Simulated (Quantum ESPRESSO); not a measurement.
# Al5In3As8 (In on 38 % of the Al sites, one arrangement): unfolded bands, part 5 of 5

Aim: the bands of Al5In3As8 (In on 38 % of the Al sites, one arrangement) unfolded onto the small cell's zone, to see what the second element does to them. Spin–orbit coupling is left out of the bands unless a step names it.

Quantum ESPRESSO 7.5; DFT, LDA, plane waves, ultrasoft GBRV pseudopotentials, scalar-relativistic.

So far, gap on the k-mesh (eV): step 2 (relaxing the atoms) 0.768; step 3 (self-consistent run) 0.768.

The structure was built from a prototype and need not be the compound's stable phase.

## 5. Unfolding onto the small cell (continued)

A(k,E), total over k along the path and E. Zero: valence-band maximum.

Ten even steps from '_' (0.01 eV⁻¹) to '@' (3.95 eV⁻¹), each cell a mean:
```
++****++**##==....--::________________--..____..--++==--::..
__________::%%@@@@++____________________________..::==**@@@@
______________....--......__________::______________........
____________________--==::..________________..----::________
____________________::::..::..__..::______::::..__..--______
______..::--..____::..__--..::----....----..__________::..__
::------....::......______::--::----::________________..::__
..____________--::..__________::..______________________..--
________________..________________________________________::
__________::++##%%==________________________________::==**@@
....::++**++::--::++++..______________________..----::----..
##**++::____::....::::==..__________________::--..__::..::..
____________..____....--++..____________..--::____::....____
__________....______::__::****--::::----::______....__::____
__________..__________..____::++**==..________..::__::______
________....__________..__________::--______::::__....______
________::______________::__________..------::____::________
______..________________....____________________::..________
____....__________________..__________________::..__________
__..::______________________::____________::--..____________
::::..________________________------------::________________
..______________________________..__________________________
```
Columns: k along the path (Å⁻¹) from 0 to 3.55 (not evenly spaced); rows upwards: E (eV) from -6.31 to 4.72.

Peaks of A(k,E) at the labelled points: for each region the eleven nearest the zero at most, each over 6 % of that point's highest, and the highest may be left out; weight and spread sum the levels within three half widths or 0.3 eV, so near peaks share levels. Peaks of the spectral function:

```
point  weight on  E (eV)  A (1/eV)  weight near the peak  rms spread of levels (eV)
    L      total   -5.89     2.227                 1.004                       0.11
    L      total   -5.69     2.206                 1.004                       0.11
    L      total   -1.15     2.623                 1.902                      0.122
    L      total   -0.89     4.262                 1.902                      0.122
    L      total    1.19      1.61                 0.695                      0.132
    L      total    1.43     1.401                 0.865                      0.178
    L      total    1.63     1.209                 0.605                      0.149
    L      total    1.85     0.507                 0.321                      0.099
    L      total    4.41     3.013                 1.549                      0.111
    L      total    4.47     2.893                 1.549                      0.111
    L      total    4.63     3.022                 1.549                      0.111
    Γ      total   -1.01     0.893                 0.284                      0.081
    Γ      total   -0.15     4.964                 2.545                      0.076
    Γ      total   -0.01     7.334                 2.545                      0.076
    Γ      total    0.77     3.995                 0.994                       0.04
    Γ      total    3.89     9.078                 2.612                      0.032
    Γ      total    4.39     0.947                 0.245                      0.095
    X      total   -5.89     1.433                 0.993                      0.099
    X      total   -5.69      2.96                 0.993                      0.099
    X      total   -2.39     6.466                 1.944                      0.037
    X      total    1.19     1.717                 0.893                      0.148
    X      total    1.43     1.844                 0.826                      0.148
    X      total    1.85     2.478                 0.674                      0.079
    X      total    2.23     1.356                 0.309                          0
    U      total   -5.67     1.876                  0.99                       0.11
    U      total   -5.45     2.403                 0.993                      0.111
    U      total   -3.53     3.778                 0.957                          0
    U      total   -2.01     3.445                 0.953                      0.075
    U      total    1.91      3.64                 0.912                          0
    U      total    4.15      0.43                 0.125                        0.1
    U      total    4.55     3.231                  0.82                      0.015
    K      total   -5.67     1.876                  0.99                       0.11
    K      total   -5.45     2.403                 0.993                      0.111
    K      total   -3.53     3.778                 0.957                          0
    K      total   -2.01     3.445                 0.953                      0.075
    K      total    1.91      3.64                 0.912                          0
    K      total    4.15      0.43                 0.125                        0.1
    K      total    4.55     3.231                  0.82                      0.015
```

Edge weights, by row:

```
state (among the solved points)  E (eV)   k1   k2   k3  weight
                    valence top       0    0    0    0   0.831
                    valence top       0  0.5    0    0   0.094
                    valence top       0  0.5  0.5  0.5   0.014
                    valence top       0    0    0  0.5   0.014
              conduction bottom   0.768    0    0    0   0.975
              conduction bottom   0.768  0.5    0    0    0.01
```

States with weight above 0.08 nearest the zero at L of the zone, within the window kept, -5.9 to 4.8 eV (levels that the program groups as degenerate share a row):

```
E (eV)  weight, total
 -1.19           0.32
 -1.15           0.21
 -1.00           0.43
 -0.90           0.62
 -0.86           0.32
  1.05           0.08
  1.19           0.34
  1.42           0.27
  1.63           0.24
  1.86           0.08
```

States with weight above 0.08 nearest the zero at Γ of the zone, within the window kept, -5.9 to 4.8 eV (levels that the program groups as degenerate share a row):

```
E (eV)  weight, total
 -1.00           0.18
 -0.16           0.88
  0.00           1.66
  0.77           0.97
  3.88           1.68
  3.95           0.93
  4.38           0.14
```

States with weight above 0.08 nearest the zero at X of the zone, within the window kept, -5.9 to 4.8 eV (levels that the program groups as degenerate share a row):

```
E (eV)  weight, total
 -2.43           0.65
 -2.39           0.33
 -2.37           0.32
 -2.34           0.64
  1.05           0.20
  1.19           0.33
  1.42           0.37
  1.63           0.09
  1.86           0.58
  2.24           0.31
```

States with weight above 0.08 nearest the zero at U of the zone, within the window kept, -5.9 to 4.8 eV (levels that the program groups as degenerate share a row):

```
E (eV)  weight, total
 -5.68           0.39
 -5.45           0.54
 -3.52           0.96
 -2.00           0.86
  1.91           0.91
  4.54           0.81
```

## 6. Outcome

```json
{"least gap of the main run, on its meshes and path": "0.77 eV", "valence top among the solved points": "0.00 eV, weight 0.83 at (0.00, 0.00, 0.00) of the small cell's zone", "conduction bottom among the solved points": "0.77 eV, weight 0.97 at (0.00, 0.00, 0.00) of the small cell's zone", "weight of the stored levels near the edges (6 eV each way at most) held by levels of under half a state": "33 %, in 15.7 levels a point"}
```

**Reading.** In Al5In3As8 (In on 38 % of the Al sites, one arrangement), 45 % of the unfolded weight of the stored levels near the edges (6 eV each way at most) lies in levels of weight 0.8 or more, which follow one band of the small cell, and 33 % in levels under 0.5; close or degenerate levels can share a band's weight without a visible splitting, and the cell has a gap of 0.77 eV. At 21.2 eV the valence spectrum has its highest listed peaks within 10.8 eV at 1.1 eV (As 4p), 1.9 eV (As 4p), 2.1 eV (As 4p), 2.8 eV (As 4p) and 5.5 eV (As 4p). At 1486.7 eV the valence spectrum has its highest listed peaks within 13 eV at 1.1 eV (As 4p), 1.9 eV (As 4p), 2.8 eV (As 4p), 5.5 eV (As 4p) and 10.4 eV (As 4s), and the deeper In 4d line at 14.1 eV is higher still (without the spin–orbit splitting that a measurement shows). The shell named is the one with most of the intensity, cross sections included, not always the one with most states there. In the main run, from 1486.7 eV towards hard X-rays the As 4s share grows by 25 points, as its cross section falls more slowly with photon energy than those of the shells it gains on. Semilocal functionals put filled localised shells such as In 4d too near the top of the filled states. The spectra rest on a 4×4×4 mesh, so closely spaced maxima can be ripples of the mesh. Spin–orbit coupling is left out, which matters for the heavy atoms here. Semilocal Kohn–Sham gaps are too small. Point labels of the unfolded spectra are those of the small cell's ideal zone; band tables of other cells use their own zones, and a strained cell shifts the points a little. One cell of 16 atoms and one direction of each star were sampled; over many such cells the split levels would merge into broadened bands.

Measured cost of this study's runs, whether or not they are used above (LDA, Al5In3As8, 16 atoms, cutoff 544.2 eV), all on 8 MPI ranks of Intel Xeon Platinum 8559C (Emerald Rapids), shared host:

| program | run | k-mesh | wall time |
| --- | --- | --- | --- |
| Quantum ESPRESSO's pw.x | relaxation of atoms | 4×4×4 | 3.9 min |
| Quantum ESPRESSO's pw.x | SCF | 4×4×4 | 49 s |
| Quantum ESPRESSO's projwfc.x | projections | 4×4×4 | 2.6 s |
| Quantum ESPRESSO's pw.x | bands at fixed density | – | 2.1 min |

Each time is that of one step. Some steps read the files of earlier runs, which need not all be listed here.

[Logs are printed without paths, hosts, clocks, repeated set-up lines and the standing remarks that a program may print on its own settings, such as how far it seeks lower states.]

[Hosts, paths, dates, database ids (printed as entryN), source tags and the programs' standing remarks are cut or masked in the printed files.]

[Maps of the electrostatic potential energy from the unnamed code leave out the sawtooth potential of an applied field or a dipole correction, so their vacuum need not be flat; work functions include it.]
